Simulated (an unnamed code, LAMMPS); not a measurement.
# Which site? a vacancy of O in HfO2 at 9.10 g/cm^3 with crystalline order left by the classical run (78 atoms), part 2 of 2

Aim: make a vacancy of O at several sites of HfO2 at 9.10 g/cm^3 with crystalline order left by the classical run (78 atoms), relax each, and compare their energies.

unnamed code; Kohn-Sham DFT, PBE, PAW (set soft_2), plane waves.

The cell: 26 Hf and 52 O. The quench rate of 50 K/ps is orders of magnitude faster than experiment. The network of bonds at the start is that of the classical potential that made the cell. Sampling is at Γ alone, for a cell whose shortest periodic width is 10 Å. Spin–orbit coupling is left out.

So far. Step 2 (Single point at the start): The r.m.s. force at the start is 0.30 eV/Å. Step 3 (Relaxation): The relaxation converged after 9 steps, 1.37 eV below its start, with a largest force component of 0.038 eV/Å.

### Step 5. Vacancy of O, site O51

The site has 2 bonded neighbours (Hf2) at 2.00 Å on average, by cutoffs that count no bonds between two metal atoms or like ions. The change is made in the relaxed cell and the atoms are relaxed again.

input.yaml reads:

```yaml
crystal:
  lattice:
    - [9.9973, 0.0, 0.0]
    - [0.0, 9.9973, 0.0]
    - [0.0, 0.0, 9.9973]
  atoms:
    [... atom lines 1 to 47 left out ...]
    - { symbol: O, position: [0.77974, 0.06604, 0.70389] }
    - { symbol: O, position: [0.92156, 0.62774, 0.95085] }
    - { symbol: O, position: [0.03593, 0.84262, 0.99732] }
    - { symbol: O, position: [0.69311, 0.45343, 0.2446] }
    - { symbol: O, position: [0.02051, 0.07957, 0.89053] }
    - { symbol: O, position: [0.80574, 0.82995, 0.80604] }
    - { symbol: O, position: [0.68608, 0.01915, 0.00532] }
    [... atom lines 55 to 77 left out ...]
kpoints:
  mp_grid: { grid: [1, 1, 1] }
hamiltonian:
  xc: pbe
scf:
  occupations: { method: fermi_dirac, width: 0.025 }
output:
  forces: true
  eigenvalues: true
relax:
  f_tol: 0.05
  max_steps: 90
```

Launch:

```sh
$ dft run input.yaml --threads 4 --pin off --max-ram 8192MiB --backend cpu --events-out ev --progress --plain --runs-dir out
```

Numbers of over 12 decimals in the logs are rounded to 6 here.

What it wrote:

```text
[...]
Crystal: 77 atoms, lattice volume = 999.190 Å³
Basis set: ecut = 420 eV, 19549 PW (Γ), exchange–correlation on 144×144×144 points (8 copies of the dense FFT grid, shifted against one another)
Bands: 590, of which v1, the nominal top of the filled ones, is band 491 counted from 1 (490 counted from 0)
Symmetry: 1 space group operations
[...]
k-points: 1
[...]
SCF iter   1: F=—  HF=-437821.199447 eV  |F-HF|=—  |Δ(HF+E_count)|=         —  Δρ=4.77e-3  dr2=5.26e-1  ethr=1.77e-3  ⟨swp⟩=5.0  Hψ=1750  notcnv=0  defer=30
[...]
SCF iter   7: F=-437821.117779 eV  HF=-437821.117777 eV  |F-HF|=1.88e-6  |Δ(HF+E_count)|=   3.53e-5  Δρ=3.69e-5  dr2=1.56e-5  ethr=6.36e-9  ⟨swp⟩=10.0  Hψ=2680  notcnv=0
SCF 1 converged in 7 iterations: F = -437821.117779 eV  dr2 = 1.56e-5
[...]
relax step   1: F+E_penalty+E_count = -437821.11777864 eV  Δ(F+E_penalty+E_count) = +0.000e0 eV  max|allowed force component| = 6.557e-1 eV/Å  Δτ_max = 0.0000 Å  (7 SCF iters, dr2 threshold 6.25e-5 eV, accepted)
[...]
relax step   2: F+E_penalty+E_count = -437821.24749011 eV  Δ(F+E_penalty+E_count) = -1.297e-1 eV  max|allowed force component| = 2.949e-1 eV/Å  Δτ_max = 0.1014 Å  (7 SCF iters, dr2 threshold 2.69e-5 eV, accepted)
[...]
relax step   3: F+E_penalty+E_count = -437821.28713797 eV  Δ(F+E_penalty+E_count) = -3.965e-2 eV  max|allowed force component| = 1.534e-1 eV/Å  Δτ_max = 0.0261 Å  (6 SCF iters, dr2 threshold 5.43e-6 eV, accepted)
relax step   4: F+E_penalty+E_count = -437821.20438484 eV  Δ(F+E_penalty+E_count) = +8.275e-2 eV  max|allowed force component| = 4.380e-1 eV/Å  Δτ_max = 0.2000 Å  (8 SCF iters, dr2 threshold 4.76e-6 eV, rejected (line search))
relax step   5: F+E_penalty+E_count = -437821.34460962 eV  Δ(F+E_penalty+E_count) = -5.747e-2 eV  max|allowed force component| = 7.178e-2 eV/Å  Δτ_max = 0.0978 Å  (10 SCF iters, accepted)
relax step   6: F+E_penalty+E_count = -437821.35270203 eV  Δ(F+E_penalty+E_count) = -8.092e-3 eV  max|allowed force component| = 1.249e-1 eV/Å  Δτ_max = 0.0546 Å  (9 SCF iters, accepted)
relax step   7: F+E_penalty+E_count = -437821.36015608 eV  Δ(F+E_penalty+E_count) = -7.454e-3 eV  max|allowed force component| = 1.579e-1 eV/Å  Δτ_max = 0.1473 Å  (7 SCF iters, dr2 threshold 3.42e-6 eV, accepted)
relax step   8: F+E_penalty+E_count = -437821.37259911 eV  Δ(F+E_penalty+E_count) = -1.244e-2 eV  max|allowed force component| = 6.306e-2 eV/Å  Δτ_max = 0.0528 Å  (5 SCF iters, dr2 threshold 2.49e-5 eV, accepted)
relax step   9: F+E_penalty+E_count = -437821.34716899 eV  Δ(F+E_penalty+E_count) = +2.543e-2 eV  max|allowed force component| = 1.957e-1 eV/Å  Δτ_max = 0.0541 Å  (9 SCF iters, rejected (line search))
relax step  10: F+E_penalty+E_count = -437821.37418126 eV  Δ(F+E_penalty+E_count) = -1.582e-3 eV  max|allowed force component| = 6.007e-2 eV/Å  Δτ_max = 0.0184 Å  (9 SCF iters, accepted)
[...]
relax step  11: F+E_penalty+E_count = -437821.37545638 eV  Δ(F+E_penalty+E_count) = -1.275e-3 eV  max|allowed force component| = 2.260e-2 eV/Å  Δτ_max = 0.0148 Å  (7 SCF iters, accepted)
SCF converged after 7 iterations
Free energy (F): -437821.375456 eV
[...]
Internal energy: -437821.375456 eV  (E = F + TS)
E sigma→0 (E₀):  -437821.375456 eV
Entropy (-TS):   -0.000001 eV (-0.000 meV/atom)
Fermi energy:    15.934606 eV
[...]
--- Forces (eV/Å), atoms counted from 1 ---
  atom   1  Hf    -0.00589368    -0.01877287     0.00434274
  atom   2  Hf     0.00221254     0.00057537     0.00908011
  atom   3  Hf    -0.00263433     0.00730880     0.00629093
  atom   4  Hf    -0.00013450     0.00184202    -0.00440650
  atom   5  Hf     0.00748208    -0.00371079     0.02259788
  atom   6  Hf    -0.00157719     0.00215187    -0.00207313
  atom   7  Hf     0.00377727    -0.00741480     0.00376766
  atom   8  Hf    -0.00893517     0.00697413    -0.00874760
  atom   9  Hf     0.00084241    -0.00113747     0.00236872
  atom  10  Hf     0.00239101    -0.00824124    -0.00958191
  atom  11  Hf     0.00400323    -0.00449794    -0.00025581
  atom  12  Hf     0.00430421     0.00133730     0.00192696
  atom  13  Hf     0.00606292     0.00624050     0.00085035
  atom  14  Hf    -0.00360231    -0.00814706    -0.00035048
[...]
atom  76  O      0.00394107     0.00536320    -0.00273609
  atom  77  O      0.00251892    -0.00432742     0.00133778
  max |Σ_I F_I| component: 7.99e-5 eV/Å
--- Band table (eV) ---
[...]
--- Relaxed structure (11 steps of the walk, 9 accepted, 0 SCFs on fresh bases) ---
  F+E_penalty+E_count = -437821.37545638 eV   max|allowed force component| = 2.260e-2 eV/Å
  atoms:
    - { symbol: Hf, position: [0.720255, 0.890101, 0.612487] }
    - { symbol: Hf, position: [0.469179, 0.095511, 0.016528] }
    - { symbol: Hf, position: [0.817552, 0.143303, 0.893207] }
    - { symbol: Hf, position: [0.187543, 0.417438, 0.089370] }
[...]
- { symbol: O, position: [0.189163, 0.624947, 0.131233] }
```

Run time: 7.1 min. Hardware: 4 threads of AMD EPYC (Zen 3), shared host; peak memory 1.8 GiB.

The relaxation converged after 11 steps, 0.258 eV below its start, with a largest force component of 0.023 eV/Å.

The surroundings of the place of the removed atom, after relaxation: 12 atoms, nearest first, with positions taken from that point. Atoms keep their numbers of the cell before the removal, where the removed atom was number 51.

```csv
atom,x,y,z,distance (Å),bonds
Hf14,-1.59,1.42,-0.63,2.22,6
Hf9,1.11,-1.81,-0.78,2.26,6
O50,-2.07,-0.46,-1.42,2.55,3
O40,2.13,-0.10,-1.43,2.56,3
O77,0.11,1.98,-1.81,2.69,3
O78,-0.66,-2.68,-0.09,2.76,3
O28,-2.69,0.26,1.06,2.91,4
O66,-0.43,1.49,2.49,2.94,3
O29,2.01,2.13,0.78,3.03,3
Hf23,1.73,0.96,2.46,3.15,6
Hf2,2.14,2.02,-1.23,3.19,6
O41,1.99,-2.30,1.05,3.22,3
```

The column of bonds counts only the pairs O-Hf within 2.82 Å; other neighbours, such as metal atoms beside each other in a compound, aren't counted, and periodic images can show an atom twice.

The largest move is 0.28 Å, by Hf9.

### Step 6. Vacancy of O, site O59

The site has 4 bonded neighbours (Hf4) at 2.31 Å on average. 

Input and log are left out; they have the form of those shown for this kind of step.

Run time: 7.8 min. Hardware: 4 threads of AMD EPYC (Zen 3), shared host; peak memory 1.8 GiB.

The relaxation converged after 12 steps, 0.414 eV below its start, with a largest force component of 0.020 eV/Å.

The surroundings of the place of the removed atom, after relaxation: 10 atoms, nearest first, with positions taken from that point. Atoms keep their numbers of the cell before the removal, where the removed atom was number 59.

```csv
atom,x,y,z,distance (Å),bonds
Hf24,-1.14,-1.19,0.83,1.84,6
Hf7,-0.30,1.93,0.93,2.16,5
Hf6,-0.34,0.23,-2.20,2.24,5
O73,-1.69,-1.06,-1.28,2.37,3
O49,-0.96,0.33,2.20,2.42,3
O36,0.78,-1.72,1.73,2.56,3
O42,-0.95,2.14,-1.25,2.66,4
Hf20,2.46,-1.07,0.61,2.75,6
O47,1.24,-1.09,-2.62,3.10,3
O33,2.95,0.29,-0.92,3.10,3
```

The column of bonds counts only the pairs O-Hf within 2.82 Å; other neighbours, such as metal atoms beside each other in a compound, aren't counted, and periodic images can show an atom twice.

The largest move is 0.54 Å, by O73.

### Step 7. Vacancy of O, site O71

The site has 3 bonded neighbours (Hf3) at 2.16 Å on average. 

Input and log are left out; they have the form of those shown for this kind of step.

It took 3.6 min on 4 threads of AMD EPYC (Zen 3), shared host; peak memory 1.8 GiB.

The relaxation converged after 5 steps, 0.0820 eV below its start, with a largest force component of 0.044 eV/Å.

### Step 8. Vacancy of O, site O64

The site has 3 bonded neighbours (Hf3) at 2.14 Å on average. 

Input and log are left out; they have the form of those shown for this kind of step.

Elapsed: 11 min, on 4 threads of AMD EPYC (Zen 3), shared host; peak memory 1.8 GiB.

The relaxation converged after 16 steps, 0.306 eV below its start, with a largest force component of 0.022 eV/Å.

The surroundings of the place of the removed atom, after relaxation: 11 atoms, nearest first, with positions taken from that point. Atoms keep their numbers of the cell before the removal, where the removed atom was number 64.

```csv
atom,x,y,z,distance (Å),bonds
Hf23,-1.29,-0.28,-1.50,1.99,5
Hf17,-0.93,1.81,1.07,2.30,6
Hf1,1.65,-1.51,0.75,2.36,6
O75,-2.00,0.07,1.46,2.48,3
O48,2.01,0.31,1.62,2.60,3
O30,0.46,-1.32,-2.27,2.67,3
O32,-1.65,1.95,-0.97,2.73,4
O67,-1.81,-2.03,-0.58,2.79,3
O38,0.93,2.67,0.20,2.83,3
O46,2.69,-0.27,-0.92,2.85,4
O63,0.01,-2.13,1.96,2.90,3
```

The column of bonds counts only the pairs O-Hf within 2.82 Å; other neighbours, such as metal atoms beside each other in a compound, aren't counted, and periodic images can show an atom twice.

The largest move is 0.59 Å, by O73.

### Step 9. Vacancy of O, site O56

The site has 3 bonded neighbours (Hf3) at 2.18 Å on average. 

Input and log are left out; they have the form of those shown for this kind of step.

Wall time 11 min (4 threads of AMD EPYC (Zen 3), shared host); peak memory 1.8 GiB; 38 min of CPU time.

The relaxation converged after 17 steps, 0.449 eV below its start, with a largest force component of 0.042 eV/Å.

### Step 10. Vacancy of O, site O50

The site has 3 bonded neighbours (Hf3) at 2.12 Å on average. 

Input and log are left out; they have the form of those shown for this kind of step.

It took 12 min on 4 threads of AMD EPYC (Zen 3), shared host; peak memory 1.8 GiB; 42 min of CPU time.

The relaxation converged after 18 steps, 0.697 eV below its start, with a largest force component of 0.037 eV/Å.

### Step 11. Vacancy of O, site O32

The site has 4 bonded neighbours (Hf4) at 2.27 Å on average. 

Input and log are left out; they have the form of those shown for this kind of step.

Run time: 12 min. Hardware: 4 threads of AMD EPYC (Zen 3), shared host; peak memory 1.8 GiB; 42 min of CPU time.

The relaxation converged after 19 steps, 0.291 eV below its start, with a largest force component of 0.031 eV/Å.

### Step 12. Vacancy of O, site O72

The site has 3 bonded neighbours (Hf3) at 2.14 Å on average. 

input.yaml, the sections that differ from step 5:

```yaml
crystal:
  lattice:
    - [9.9973, 0.0, 0.0]
    - [0.0, 9.9973, 0.0]
    - [0.0, 0.0, 9.9973]
  atoms:
    [... atom lines 1 to 68 left out ...]
    - { symbol: O, position: [0.53014, 0.30178, 0.08307] }
    - { symbol: O, position: [0.79794, 0.3342, 0.98031] }
    - { symbol: O, position: [0.87872, 0.65189, 0.32364] }
    - { symbol: O, position: [0.84738, 0.45132, 0.53898] }
    - { symbol: O, position: [0.68039, 0.68884, 0.50902] }
    - { symbol: O, position: [0.36067, 0.02805, 0.69135] }
    - { symbol: O, position: [0.35681, 0.44937, 0.95956] }
    [... atom lines 76 to 77 left out ...]
# kpoints, hamiltonian, scf, output, relax: as in step 5
```

What it wrote:

```text
[...]
Crystal: 77 atoms, lattice volume = 999.190 Å³
Basis set: ecut = 420 eV, 19549 PW (Γ), exchange–correlation on 144×144×144 points (8 copies of the dense FFT grid, shifted against one another)
Bands: 590, of which v1, the nominal top of the filled ones, is band 491 counted from 1 (490 counted from 0)
Symmetry: 1 space group operations
[...]
k-points: 1
[...]
SCF iter   1: F=—  HF=-437821.163383 eV  |F-HF|=—  |Δ(HF+E_count)|=         —  Δρ=4.92e-3  dr2=4.37e-1  ethr=1.77e-3  ⟨swp⟩=5.0  Hψ=1727  notcnv=0  defer=32
[...]
SCF iter   6: F=—  HF=-437821.088820 eV  |F-HF|=—  |Δ(HF+E_count)|=   1.04e-4  Δρ=7.11e-5  dr2=5.07e-5  ethr=3.03e-8  ⟨swp⟩=2.0  Hψ=987  notcnv=0  defer=94
SCF iter   7: F=-437821.088847 eV  HF=-437821.088854 eV  |F-HF|=7.39e-6  |Δ(HF+E_count)|=   3.38e-5  Δρ=4.19e-5  dr2=1.70e-5  ethr=5.16e-9  ⟨swp⟩=10.0  Hψ=2401  notcnv=0
SCF 1 converged in 7 iterations: F = -437821.088847 eV  dr2 = 1.70e-5
[...]
relax step   1: F+E_penalty+E_count = -437821.08884660 eV  Δ(F+E_penalty+E_count) = +0.000e0 eV  max|allowed force component| = 5.061e-1 eV/Å  Δτ_max = 0.0000 Å  (7 SCF iters, dr2 threshold 6.25e-5 eV, accepted)
[...]
relax step   2: F+E_penalty+E_count = -437821.14079619 eV  Δ(F+E_penalty+E_count) = -5.195e-2 eV  max|allowed force component| = 2.710e-1 eV/Å  Δτ_max = 0.0841 Å  (6 SCF iters, dr2 threshold 1.60e-5 eV, accepted)
[...]
relax step   3: F+E_penalty+E_count = -437821.16460049 eV  Δ(F+E_penalty+E_count) = -2.380e-2 eV  max|allowed force component| = 1.538e-1 eV/Å  Δτ_max = 0.0166 Å  (6 SCF iters, dr2 threshold 4.59e-6 eV, accepted)
relax step   4: F+E_penalty+E_count = -437820.90235554 eV  Δ(F+E_penalty+E_count) = +2.622e-1 eV  max|allowed force component| = 6.155e-1 eV/Å  Δτ_max = 0.2000 Å  (8 SCF iters, dr2 threshold 6.78e-6 eV, rejected (line search))
[...]
relax step   5: F+E_penalty+E_count = -437821.18001400 eV  Δ(F+E_penalty+E_count) = -1.541e-2 eV  max|allowed force component| = 4.997e-2 eV/Å  Δτ_max = 0.0453 Å  (10 SCF iters, accepted)
SCF converged after 10 iterations
Free energy (F): -437821.180014 eV
[...]
Internal energy: -437821.180014 eV  (E = F + TS)
E sigma→0 (E₀):  -437821.180014 eV
Fermi energy:    15.349492 eV
[...]
Σ components = -437821.180014   (vs F -437821.180014, Δ=0.00e0)
--- Forces (eV/Å), atoms counted from 1 ---
  atom   1  Hf    -0.01708744    -0.00694752     0.01040717
  atom   2  Hf    -0.00134318     0.03410352    -0.00533746
  atom   3  Hf     0.01223176    -0.03265593    -0.02530017
  atom   4  Hf    -0.00592010    -0.01603709    -0.00747525
[...]
atom  77  O     -0.00146786     0.01275758    -0.00108363
  max |Σ_I F_I| component: 1.09e-4 eV/Å
--- Band table (eV) ---
[...]
--- Relaxed structure (5 steps of the walk, 4 accepted, 0 SCFs on fresh bases) ---
  F+E_penalty+E_count = -437821.18001400 eV   max|allowed force component| = 4.997e-2 eV/Å
  atoms:
    - { symbol: Hf, position: [0.720753, 0.890306, 0.615146] }
    - { symbol: Hf, position: [0.473473, 0.098595, 0.012527] }
    - { symbol: Hf, position: [0.826291, 0.140211, 0.898328] }
    - { symbol: Hf, position: [0.187320, 0.419865, 0.089872] }
[...]
- { symbol: O, position: [0.181439, 0.624681, 0.127829] }
```

The job ended after 3 min (4 threads; peak memory 1.8 GiB; 10 min of CPU time).

The relaxation converged after 5 steps, 0.0912 eV below its start, with a largest force component of 0.050 eV/Å.

### Step 13. Vacancy of O, site O47

The site has 3 bonded neighbours (Hf3) at 2.21 Å on average. 

Input and log are left out; they have the form of those shown for this kind of step.

Wall time 11 min (4 threads of AMD EPYC (Zen 3), shared host); peak memory 1.8 GiB; 37 min of CPU time.

The relaxation converged after 17 steps, 0.331 eV below its start, with a largest force component of 0.018 eV/Å.

The surroundings of the place of the removed atom, after relaxation: 10 atoms, nearest first, with positions taken from that point. Atoms keep their numbers of the cell before the removal, where the removed atom was number 47.

```csv
atom,x,y,z,distance (Å),bonds
Hf25,1.51,1.40,-0.40,2.10,6
O43,1.34,-0.53,-1.56,2.12,3
Hf22,0.34,-2.23,-0.73,2.37,6
Hf6,-1.86,1.38,0.51,2.37,5
O68,-0.26,2.55,-0.28,2.58,3
O33,1.65,1.35,1.63,2.68,3
O56,-1.77,-2.13,-0.78,2.88,3
O73,-3.04,-0.29,0.88,3.18,3
O59,-1.38,1.20,2.63,3.21,3
O35,-1.59,-0.09,-2.95,3.35,3
```

The column of bonds counts only the pairs O-Hf within 2.82 Å; other neighbours, such as metal atoms beside each other in a compound, aren't counted, and periodic images can show an atom twice.

The largest move is 0.52 Å, by O43.

### Step 14. The sites compared

All these cells hold the same atoms, so their energies can be compared with no chemical potential.

```csv
site,neighbours,mean distance (Å),atoms within 6 Å,energy over the best site (eV),before relaxation (eV),gain on relaxing (eV)
O50,Hf3,2.12,73,0.00,0.03,0.70
O59,Hf4,2.31,73,0.33,0.07,0.41
O64,Hf3,2.14,71,0.36,0.00,0.31
O32,Hf4,2.27,70,0.41,0.04,0.29
O51,Hf2,2.00,74,0.42,0.01,0.26
O47,Hf3,2.21,70,0.49,0.15,0.33
O56,Hf3,2.18,74,0.54,0.32,0.45
O72,Hf3,2.14,69,0.61,0.04,0.09
O71,Hf3,2.16,71,0.89,0.30,0.08
```

Neighbours are those of the relaxed host within 2.83 Å (O-Hf); other pairs aren't counted.

### Step 15. Findings

The cheapest site is O50 (3 neighbours, Hf3); the dearest, O71 (3 neighbours, Hf3), costs 0.89 eV more. By coordination the energies over the best site are 0.42 eV with 2 neighbours, 0.00 to 0.89 eV with 3 neighbours and 0.33 to 0.41 eV with 4 neighbours. Relaxation changes the order: the best site before relaxing was O64.

**Limits.** Defects are neutral and interact with their images. The defect cells ran without spin polarisation, so cut bonds can't carry moments. In a disordered cell the relaxation can also rearrange atoms far from the site. Only 9 of the 52 O sites were tried; unless symmetry makes the others alike to these, a cheaper one may exist. The stress is far from hydrostatic: its diagonal is -9.7, -11.2, -8.0 GPa, compression counted positive. The pressure of -9.6 GPa means that a free cell would contract at this level.

The DFT runs together took 84 min of wall time.

[Logs are printed without paths, hosts, clocks, repeated set-up lines and the standing remarks that a program may print on its own settings, such as how far it seeks lower states.]

[Hosts, paths, dates, database ids (printed as entryN), source tags and the programs' standing remarks are cut or masked in the printed files.]
